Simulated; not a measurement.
# Simulated STM of Re(0001)-(2x1)-Ce surface alloy

Wanted: filled- and empty-state images of Re(0001)-(2x1)-Ce surface alloy.

Main program and level: unnamed code; plane-wave DFT, PBE, built-in PAW, in the first sound run; inputs show where later runs differ.

## (1) Starting point

The cell holds 8 atoms: 7 Re and 1 Ce. Cell: a = 5.520 Å, b = 2.760 Å, c = 24.834 Å, α = 90.0°, β = 90.0°, γ = 60.0°. Vacuum lies along c.

## (2) Relaxation

The structure is relaxed first, because levels and dipoles at a surface follow the positions of the outer atoms.

input.yaml

```yaml
crystal:
  lattice:
    - [5.52, 0.0, 0.0]
    - [1.38, 2.3902301144, 0.0]
    - [0.0, 0.0, 24.8341]
  atoms:
    - { symbol: Re, position: [0.33333333, 0.66666667, 0.3422713124] }
    - { symbol: Re, position: [0.83333333, 0.66666667, 0.3422713124] }
    - { symbol: Re, position: [0.0, 0.0, 0.4320148505] }
    - { symbol: Re, position: [0.5, 0.0, 0.4320148505] }
    - { symbol: Re, position: [0.33333333, 0.66666667, 0.5217583887] }
    - { symbol: Re, position: [0.83333333, 0.66666667, 0.5217583887] }
    - { symbol: Re, position: [0.0, 0.0, 0.6115019268] }
    - { symbol: Ce, position: [0.5, 0.0, 0.6577286876] }
kpoints:
  mp_grid: { grid: [6, 11, 1] }
hamiltonian:
  xc: pbe
scf:
  occupations: { method: fermi_dirac, width: 0.1 }
  convergence: { dr2_threshold: 1.0e-08 }
efield:
  axis: 3
  dipole_correction: true
  ramp_position: 0.97
  ramp_width: 0.06
relax:
  f_tol: 0.015
  max_steps: 90
  constraints: [{ sites: [0, 1, 2, 3] }]
output:
  write_potential: true
  write_density: true
  volumetric_format: npy
```

Command:

```bash
dft run input.yaml --threads 2 --pin off --max-ram 3072MiB --backend cpu --events-out ev --progress --plain --runs-dir out
```

Numbers of over 12 decimals in the logs are rounded to 6 here.

The program printed:

```text
Warning: crystal.symmetry: narrowed to the stabiliser of the k-point mesh — unitary ops 2 → 1; excluded 1 operation that carries a point of the 6×11×1 mesh (shift [0, 0, 0]) off the mesh (the run samples exactly the mesh kpoints.mp_grid names, as under crystal.symmetry.detect: false, and its converged state has the mesh's symmetry, not the crystal's; ε∞, the Born charges and the force constants of a linear response (`dielectric:` by the response, `phonons.method: dfpt`) are averaged over those of the crystal's operations that the state keeps within a tolerance, where `mesh_tensors`, `unaveraged_element` or `gamma_mean_max_change_ev_ang2` stands beside them; [rest of the remark cut]
Engine: dft, x86_64-unknown-linux-gnu
Pseudopotentials: kind: paw
Pseudopotential: Re, paw, valence charge 15, recommended cutoff 420 eV (normal), Re.paw
Pseudopotential: Ce, paw, valence charge 12, recommended cutoff 420 eV (normal), Ce.paw
Functional definition: PBE
  parameter kappa = 0.804
  parameter beta = 0.066725
  exchange = pbe_x(kappa = kappa, mu = beta*pi^2/3)
  correlation = pbe_c(beta = beta)
Crystal: 8 atoms, lattice volume = 327.663 Å³
Basis set: ecut = 420 eV, 6381 PW (Γ), exchange–correlation on 80×40×360 points (8 copies of the dense FFT grid, shifted against one another)
Bands: 71, of which v1, the nominal top of the filled ones, is band 59 counted from 1 (58 counted from 0)
Symmetry: 1 space group operations
k-points: 34 of 66 (time reversal used)
Non-local potential: Re, projectors of the file, l = 0: 3, l = 1: 2, l = 2: 2, l = 3: 1
Non-local potential: Ce, projectors of the file, l = 0: 3, l = 1: 2, l = 2: 2, l = 3: 3
PAW form: soft (Blöchl's): semilocal exchange-correlation on the pseudo side does not see the compensation charge
PAW one-centre angular grid: Re, 590 points (default); XC on 64 Gauss nodes
PAW one-centre angular grid: Ce, 590 points (default); XC on 64 Gauss nodes
Initial density: superposition of atomic densities (neutral atoms: chi_scale 0, normalization atom), corrected by the library's trained network
Initial wavefunctions: pseudopotential atomic-orbital guess
Functional: x = pbe(κ = 0.804, μ = 0.219515), c = pbe(β = 0.066725)
SCF iter   1: F=—  HF=-82647.737711 eV  |F-HF|=—  |Δ(HF+E_count)|=         —  Δρ=9.23e-3  dr2=3.08e0  ethr=1.77e-3  p=0.172 e·Å  D=9.50e-2 V/Å  ΔV_dip=-2.36 eV  dr2_dipole=5.33e-1  V_vac-E_F(+/−)=2.61/4.97 eV  ⟨swp⟩=8.8  Hψ=11755  notcnv=0
efield: sawtooth ramp at fractional position 0.9700 (set: `efield.ramp_position`, or a place that a band, a saddle search or an elastic batch's reference lends), width 0.0600; the density the first Hamiltonian is built on has a dipole p = 0.172 e·Å; the dipole correction subtracts the counter field D = 9.50e-2 V/Å, which shifts the + side's vacuum level by -2.36 eV against the − side's; the planar-averaged density in the ramp window peaks in size at 6.7e-5 e/Å³
preconditioner: auto → LDOS  [metal: Δε(μ)=0.012 eV  Ē_g=5.241 eV  σ=0.100 eV  W_gap=0.03  n_scr=54 (ndim 8)  ℏωp=15.8 eV  f_vac=0.541  D(μ)=12.37/eV (n_scr^D=76)  β→1.0]
SCF iter   2: F=—  HF=-82647.676946 eV  |F-HF|=—  |Δ(HF+E_count)|=   6.08e-2  Δρ=5.06e-3  dr2=1.75e-1  ethr=1.77e-3  p=0.174 e·Å  D=9.61e-2 V/Å  ΔV_dip=-2.39 eV  dr2_dipole=8.71e-4  V_vac-E_F(+/−)=2.59/4.98 eV  ⟨swp⟩=2.3  Hψ=3087  notcnv=0
SCF iter   3: F=—  HF=-82647.668225 eV  |F-HF|=—  |Δ(HF+E_count)|=   8.72e-3  Δρ=2.57e-3  dr2=4.90e-2  ethr=1.49e-4  p=0.182 e·Å  D=1.00e-1 V/Å  ΔV_dip=-2.49 eV  dr2_dipole=4.95e-4  V_vac-E_F(+/−)=2.54/5.04 eV  ⟨swp⟩=2.3  Hψ=3888  notcnv=0
SCF iter   4: F=—  HF=-82647.661670 eV  |F-HF|=—  |Δ(HF+E_count)|=   6.55e-3  Δρ=5.72e-4  dr2=3.45e-3  ethr=4.19e-5  p=0.181 e·Å  D=9.97e-2 V/Å  ΔV_dip=-2.48 eV  dr2_dipole=1.07e-3  V_vac-E_F(+/−)=2.56/5.04 eV  ⟨swp⟩=2.4  Hψ=3881  notcnv=0
SCF iter   5: F=—  HF=-82647.661584 eV  |F-HF|=—  |Δ(HF+E_count)|=   8.56e-5  Δρ=1.80e-4  dr2=1.39e-4  ethr=2.95e-6  p=0.181 e·Å  D=1.00e-1 V/Å  ΔV_dip=-2.48 eV  dr2_dipole=1.29e-6  V_vac-E_F(+/−)=2.56/5.04 eV  ⟨swp⟩=2.1  Hψ=3378  notcnv=0
SCF iter   6: F=—  HF=-82647.661662 eV  |F-HF|=—  |Δ(HF+E_count)|=   7.83e-5  Δρ=7.83e-5  dr2=3.65e-5  ethr=1.19e-7  p=0.181 e·Å  D=1.00e-1 V/Å  ΔV_dip=-2.49 eV  dr2_dipole=3.74e-6  V_vac-E_F(+/−)=2.56/5.05 eV  ⟨swp⟩=2.4  Hψ=3975  notcnv=0
SCF iter   7: F=—  HF=-82647.661686 eV  |F-HF|=—  |Δ(HF+E_count)|=   2.39e-5  Δρ=4.60e-5  dr2=7.88e-6  ethr=3.12e-8  p=0.182 e·Å  D=1.00e-1 V/Å  ΔV_dip=-2.49 eV  dr2_dipole=2.50e-8  V_vac-E_F(+/−)=2.56/5.05 eV  ⟨swp⟩=2.4  Hψ=3760  notcnv=0
SCF iter   8: F=—  HF=-82647.661683 eV  |F-HF|=—  |Δ(HF+E_count)|=   2.96e-6  Δρ=2.06e-5  dr2=1.68e-6  ethr=6.74e-9  p=0.182 e·Å  D=1.00e-1 V/Å  ΔV_dip=-2.49 eV  dr2_dipole=4.70e-9  V_vac-E_F(+/−)=2.56/5.05 eV  ⟨swp⟩=2.6  Hψ=4198  notcnv=0
SCF iter   9: F=—  HF=-82647.661684 eV  |F-HF|=—  |Δ(HF+E_count)|=   5.78e-7  Δρ=9.48e-6  dr2=7.04e-7  ethr=1.43e-9  p=0.182 e·Å  D=1.00e-1 V/Å  ΔV_dip=-2.49 eV  dr2_dipole=7.81e-8  V_vac-E_F(+/−)=2.56/5.05 eV  ⟨swp⟩=2.3  Hψ=3947  notcnv=0
SCF iter  10: F=—  HF=-82647.661684 eV  |F-HF|=—  |Δ(HF+E_count)|=   2.33e-7  Δρ=4.53e-6  dr2=1.13e-7  ethr=6.02e-10  p=0.182 e·Å  D=1.00e-1 V/Å  ΔV_dip=-2.49 eV  dr2_dipole=1.23e-10  V_vac-E_F(+/−)=2.56/5.05 eV  ⟨swp⟩=1.8  Hψ=2784  notcnv=0
SCF iter  11: F=—  HF=-82647.661684 eV  |F-HF|=—  |Δ(HF+E_count)|=   9.69e-8  Δρ=1.79e-6  dr2=3.78e-8  ethr=9.69e-11  p=0.182 e·Å  D=1.00e-1 V/Å  ΔV_dip=-2.49 eV  dr2_dipole=9.05e-9  V_vac-E_F(+/−)=2.56/5.05 eV  ⟨swp⟩=2.2  Hψ=3838  notcnv=0
SCF iter  12: F=-82647.661684 eV  HF=-82647.661684 eV  |F-HF|=5.82e-10  |Δ(HF+E_count)|=   1.01e-8  Δρ=9.09e-7  dr2=3.02e-9  ethr=8.55e-12  p=0.182 e·Å  D=1.00e-1 V/Å  ΔV_dip=-2.49 eV  dr2_dipole=5.01e-11  V_vac-E_F(+/−)=2.56/5.05 eV  ⟨swp⟩=9.0  Hψ=19825  notcnv=0
SCF 1 converged in 12 iterations: F = -82647.661684 eV  dr2 = 3.02e-9
  greatest PAW one-centre occupation: 1.000 electrons in one spin orbital (limit 2), on the Re atom at site 5 (counted from 0), in its partial waves of l = 0
relax step   1: F+E_penalty+E_count = -82647.66168436 eV  Δ(F+E_penalty+E_count) = +0.000e0 eV  max|allowed force component| = 8.574e-1 eV/Å  Δτ_max = 0.0000 Å  (12 SCF iters, accepted)
Initial density: handed on by an earlier stage of this run
Initial wavefunctions: those handed on with the density
SCF iter   1: F=—  HF=-82648.152045 eV  |F-HF|=—  |Δ(HF+E_count)|=         —  Δρ=1.66e-2  dr2=3.98e0  ethr=3.10e-3  p=0.182 e·Å  D=1.00e-1 V/Å  ΔV_dip=-2.49 eV  dr2_dipole=4.93e-1  V_vac-E_F(+/−)=2.57/5.06 eV  ⟨swp⟩=5.9  Hψ=7091  notcnv=0
[...]
SCF iter   8: F=—  HF=-82647.893633 eV  |F-HF|=—  |Δ(HF+E_count)|=   4.94e-6  Δρ=2.02e-5  dr2=2.27e-6  ethr=1.17e-8  p=0.170 e·Å  D=9.37e-2 V/Å  ΔV_dip=-2.33 eV  dr2_dipole=2.36e-8  V_vac-E_F(+/−)=2.74/5.07 eV  ⟨swp⟩=2.2  Hψ=3559  notcnv=0
SCF iter   9: F=—  HF=-82647.893621 eV  |F-HF|=—  |Δ(HF+E_count)|=   1.21e-5  Δρ=5.84e-6  dr2=1.39e-7  ethr=1.94e-9  p=0.170 e·Å  D=9.36e-2 V/Å  ΔV_dip=-2.33 eV  dr2_dipole=6.80e-9  V_vac-E_F(+/−)=2.74/5.07 eV  ⟨swp⟩=2.8  Hψ=4132  notcnv=0
SCF iter  10: F=—  HF=-82647.893621 eV  |F-HF|=—  |Δ(HF+E_count)|=   7.10e-8  Δρ=2.35e-6  dr2=6.06e-8  ethr=1.19e-10  p=0.170 e·Å  D=9.36e-2 V/Å  ΔV_dip=-2.32 eV  dr2_dipole=9.23e-10  V_vac-E_F(+/−)=2.74/5.07 eV  ⟨swp⟩=3.0  Hψ=4644  notcnv=0
SCF iter  11: F=-82647.893621 eV  HF=-82647.893621 eV  |F-HF|=5.02e-9  |Δ(HF+E_count)|=   1.82e-8  Δρ=8.98e-7  dr2=5.98e-9  ethr=8.55e-12  p=0.169 e·Å  D=9.36e-2 V/Å  ΔV_dip=-2.32 eV  dr2_dipole=1.97e-9  V_vac-E_F(+/−)=2.74/5.07 eV  ⟨swp⟩=9.8  Hψ=20590  notcnv=0
SCF 3 converged in 11 iterations: F = -82647.893621 eV  dr2 = 5.98e-9
relax step   3: F+E_penalty+E_count = -82647.89362068 eV  Δ(F+E_penalty+E_count) = -1.390e-2 eV  max|allowed force component| = 1.405e-1 eV/Å  Δτ_max = 0.1558 Å  (11 SCF iters, accepted)
[...]
relax step   4: F+E_penalty+E_count = -82647.89994172 eV  Δ(F+E_penalty+E_count) = -6.321e-3 eV  max|allowed force component| = 2.894e-2 eV/Å  Δτ_max = 0.0601 Å  (10 SCF iters, accepted)
SCF iter   1: F=—  HF=-82647.900130 eV  |F-HF|=—  |Δ(HF+E_count)|=         —  Δρ=2.53e-4  dr2=7.56e-4  ethr=1.77e-5  p=0.173 e·Å  D=9.57e-2 V/Å  ΔV_dip=-2.38 eV  dr2_dipole=1.59e-6  V_vac-E_F(+/−)=2.70/5.08 eV  ⟨swp⟩=1.5  Hψ=3090  notcnv=0
efield: sawtooth ramp at fractional position 0.9700 (set: `efield.ramp_position`, or a place that a band, a saddle search or an elastic batch's reference lends), width 0.0600; the density the first Hamiltonian is built on has a dipole p = 0.173 e·Å; the dipole correction subtracts the counter field D = 9.57e-2 V/Å, which shifts the + side's vacuum level by -2.38 eV against the − side's; the planar-averaged density in the ramp window peaks in size at 1.1e-6 e/Å³
preconditioner: auto → LDOS  [metal: Δε(μ)=0.014 eV  Ē_g=5.329 eV  σ=0.100 eV  W_gap=0.04  n_scr=54 (ndim 8)  ℏωp=15.8 eV  f_vac=0.550  D(μ)=10.85/eV (n_scr^D=66)  β→1.0]
SCF iter   2: F=—  HF=-82647.900111 eV  |F-HF|=—  |Δ(HF+E_count)|=   1.88e-5  Δρ=2.12e-4  dr2=4.78e-4  ethr=6.46e-7  p=0.173 e·Å  D=9.58e-2 V/Å  ΔV_dip=-2.38 eV  dr2_dipole=1.13e-6  V_vac-E_F(+/−)=2.70/5.08 eV  ⟨swp⟩=2.4  Hψ=3848  notcnv=0
SCF iter   3: F=—  HF=-82647.900060 eV  |F-HF|=—  |Δ(HF+E_count)|=   5.03e-5  Δρ=4.03e-5  dr2=1.65e-5  ethr=4.08e-7  p=0.173 e·Å  D=9.57e-2 V/Å  ΔV_dip=-2.38 eV  dr2_dipole=5.96e-7  V_vac-E_F(+/−)=2.70/5.08 eV  ⟨swp⟩=2.0  Hψ=3452  notcnv=0
SCF iter   4: F=—  HF=-82647.900062 eV  |F-HF|=—  |Δ(HF+E_count)|=   2.05e-6  Δρ=1.97e-5  dr2=1.50e-6  ethr=1.41e-8  p=0.173 e·Å  D=9.57e-2 V/Å  ΔV_dip=-2.38 eV  dr2_dipole=3.16e-9  V_vac-E_F(+/−)=2.70/5.08 eV  ⟨swp⟩=3.0  Hψ=4664  notcnv=0
SCF iter   5: F=—  HF=-82647.900057 eV  |F-HF|=—  |Δ(HF+E_count)|=   5.16e-6  Δρ=7.60e-6  dr2=2.67e-7  ethr=1.29e-9  p=0.173 e·Å  D=9.57e-2 V/Å  ΔV_dip=-2.38 eV  dr2_dipole=1.13e-8  V_vac-E_F(+/−)=2.70/5.08 eV  ⟨swp⟩=2.1  Hψ=3635  notcnv=0
SCF iter   6: F=—  HF=-82647.900057 eV  |F-HF|=—  |Δ(HF+E_count)|=   1.22e-7  Δρ=3.18e-6  dr2=5.90e-8  ethr=2.28e-10  p=0.173 e·Å  D=9.57e-2 V/Å  ΔV_dip=-2.38 eV  dr2_dipole=8.85e-9  V_vac-E_F(+/−)=2.70/5.08 eV  ⟨swp⟩=2.1  Hψ=3726  notcnv=0
SCF iter   7: F=-82647.900057 eV  HF=-82647.900057 eV  |F-HF|=8.88e-9  |Δ(HF+E_count)|=   2.15e-8  Δρ=1.19e-6  dr2=8.37e-9  ethr=8.55e-12  p=0.173 e·Å  D=9.57e-2 V/Å  ΔV_dip=-2.38 eV  dr2_dipole=1.35e-9  V_vac-E_F(+/−)=2.70/5.08 eV  ⟨swp⟩=9.8  Hψ=20984  notcnv=0
SCF 5 converged in 7 iterations: F = -82647.900057 eV  dr2 = 8.37e-9
relax step   5: F+E_penalty+E_count = -82647.90005747 eV  Δ(F+E_penalty+E_count) = -1.157e-4 eV  max|allowed force component| = 1.238e-2 eV/Å  Δτ_max = 0.0027 Å  (7 SCF iters, accepted)
NSCF: frozen V_eff on 34 k-points
the band table was solved once a step of the walk had ended and its energy, with any forces and stress, was formed, with the checks that follow a solve (11828 applications of the Hamiltonian). They found nothing against the state; the energy, forces and stress were not computed again (output.eigenvalues in the input reference)
WARN: The output density's exchange-correlation potential varies sharply where the density is thin. Do not read a vacuum level from v_tot or v_xc, or from such a field of the output density. On a cell that repeats whose density bears no net charge and no dipole along the vacuum's axis use v_es (v_loc + v_h of the components); under efield.dipole_correction with no amplitude use v_es + v_field, which holds any externa [...]
SCF converged after 7 iterations
Free energy (F): -82647.900057 eV
Harris-Foulkes:  -82647.900057 eV  (|F-HF|=8.88e-9)
Internal energy: -82647.534421 eV  (E = F + TS)
E sigma→0 (E₀):  -82647.717239 eV
Entropy (-TS):   -0.365637 eV (-45.705 meV/atom)
Fermi energy:    6.593456 eV
Dipole field:    D = 0.095700 V/Å  (p = 0.173292 e·Å, saw-weighted, corrected)
Work function:   Φ+ = 2.7013 eV   Φ− = 5.0780 eV
Levels:          The Fermi level and band energies are counted from a zero that moves with the ramp; work functions are not
--- Per-component energies (eV) ---
  E_band       = -2423.228506
  E_kinetic    = 4151.908987
  E_local      = -163423.206390  (includes V_loc(G=0)·N_el)
  E_nonlocal   = 304.961043
  E_hartree    = 79938.044586
  E_xc         = -3045.645113
  E_vxc        = -2369.466571  (∫ρ·V_xc dr)
  E_paw        = -66092.791417  (= ΣΔE_a)
  E_vpaw       = -970.044764  (= ΣTr[D̂ρ^β])
  E_aug_tail   = -0.000536  (compensation charges beyond the density's cutoff)
  E_efield     = 0.008292  (sawtooth field / dipole correction)
  E_vefield    = 6.533935  (∫n·V_field dr)
  E_ewald      = 65519.186127
  E_smearing   = -0.365637  (= −TS)
  E_closure    = 0.000000  (closes the sum)
  Σ components = -82647.900057   (vs F -82647.900057, Δ=0.00e0)
--- Forces (eV/Å), atoms counted from 1 ---
  atom   1  Re    -0.01474324     0.00131443     0.98813661
  atom   2  Re     0.01591217     0.00539395     0.73539523
  atom   3  Re     0.18354149    -0.10661678    -0.39754085
  atom   4  Re    -0.18497084     0.10011708    -1.32147793
  atom   5  Re    -0.00184987     0.00103078    -0.00732411
  atom   6  Re     0.00004867     0.00039641    -0.00630604
  atom   7  Re     0.01080155    -0.00536479     0.01238019
  atom   8  Ce    -0.00875315     0.00373456    -0.00331357
  max |Σ_I F_I| component: 5.05e-5 eV/Å
--- Band table (eV; the first three rows and the last of 34) ---
  k-point 0: bands = [... 55 lower, 6.0114, 6.3303, 6.3465, 6.7995, 6.8458, 6.8952, 6.9644, 7.0937, ... 8 higher]
  k-point 1: bands = [... 55 lower, 5.9202, 6.1265, 6.2844, 6.4350, 6.7314, 6.8550, 6.9159, 7.1441, ... 8 higher]
  k-point 2: bands = [... 55 lower, 5.8315, 5.9609, 6.1380, 6.2297, 6.5167, 6.7434, 6.8308, 7.0130, ... 8 higher]
  k-point 33: bands = [... 55 lower, 5.5349, 6.0195, 6.2718, 6.5344, 6.8800, 7.0931, 7.1468, 7.3934, ... 8 higher]
--- Relaxed structure (5 steps of the walk, 5 accepted, 0 SCFs on fresh bases) ---
  F+E_penalty+E_count = -82647.90005747 eV   max|allowed force component| = 1.238e-2 eV/Å
  atoms:
    - { symbol: Re, position: [0.333333, 0.66666667, 0.3422713124] }
    - { symbol: Re, position: [0.833333, 0.666667, 0.3422713124] }
    - { symbol: Re, position: [0.0, 0.0, 0.4320148505] }
    - { symbol: Re, position: [0.5, 0.0, 0.4320148505] }
    - { symbol: Re, position: [0.341979, 0.658343, 0.523228] }
    - { symbol: Re, position: [0.828087, 0.672202, 0.522468] }
    - { symbol: Re, position: [0.010974, -0.010691, 0.606058] }
    - { symbol: Ce, position: [0.491857, 0.00815044, 0.646070] }
```

The job ended after 81 s (2 threads of AMD EPYC 9R45, shared host; peak memory 1 GiB).

This run has no spin polarisation, although Ce can carry a moment.

Relaxation path:

```
step  energy less that of the first step (eV)  largest force component (eV/Å)
   1                                   0.0000                          0.8574
   2                                  -0.2180                          0.2769
   3                                  -0.2319                          0.1405
   4                                  -0.2383                          0.0289
   5                                  -0.2384                          0.0124
```

The atoms that moved most (Å):

```
atom      dx      dy      dz  length
 Ce8  -0.034   0.019  -0.290   0.292
 Re7   0.046  -0.026  -0.135   0.145
 Re5   0.036  -0.020   0.036   0.055
 Re6  -0.021   0.013   0.018   0.031
```

This step gave:

| Item | Value |
| --- | --- |
| energy at zero smearing | -82647.7172 eV |
| work function, upper face | 2.701 eV |
| work function, lower face | 5.078 eV |
| dipole along the normal | 0.1733 e·Å |
| step between the vacuum levels | -2.377 eV |

The relaxation took 5 steps and lowered the energy by 0.24 eV; the largest force on the free atoms ends at 0.012 eV/Å.

The work function of the upper face is 2.70 eV.

[end of part 1 of 3]

[Logs are printed without paths, hosts, clocks, repeated set-up lines and the standing remarks that a program may print on its own settings, such as how far it seeks lower states.]

[Hosts, paths, dates, database ids (printed as entryN), source tags and the programs' standing remarks are cut or masked in the printed files.]
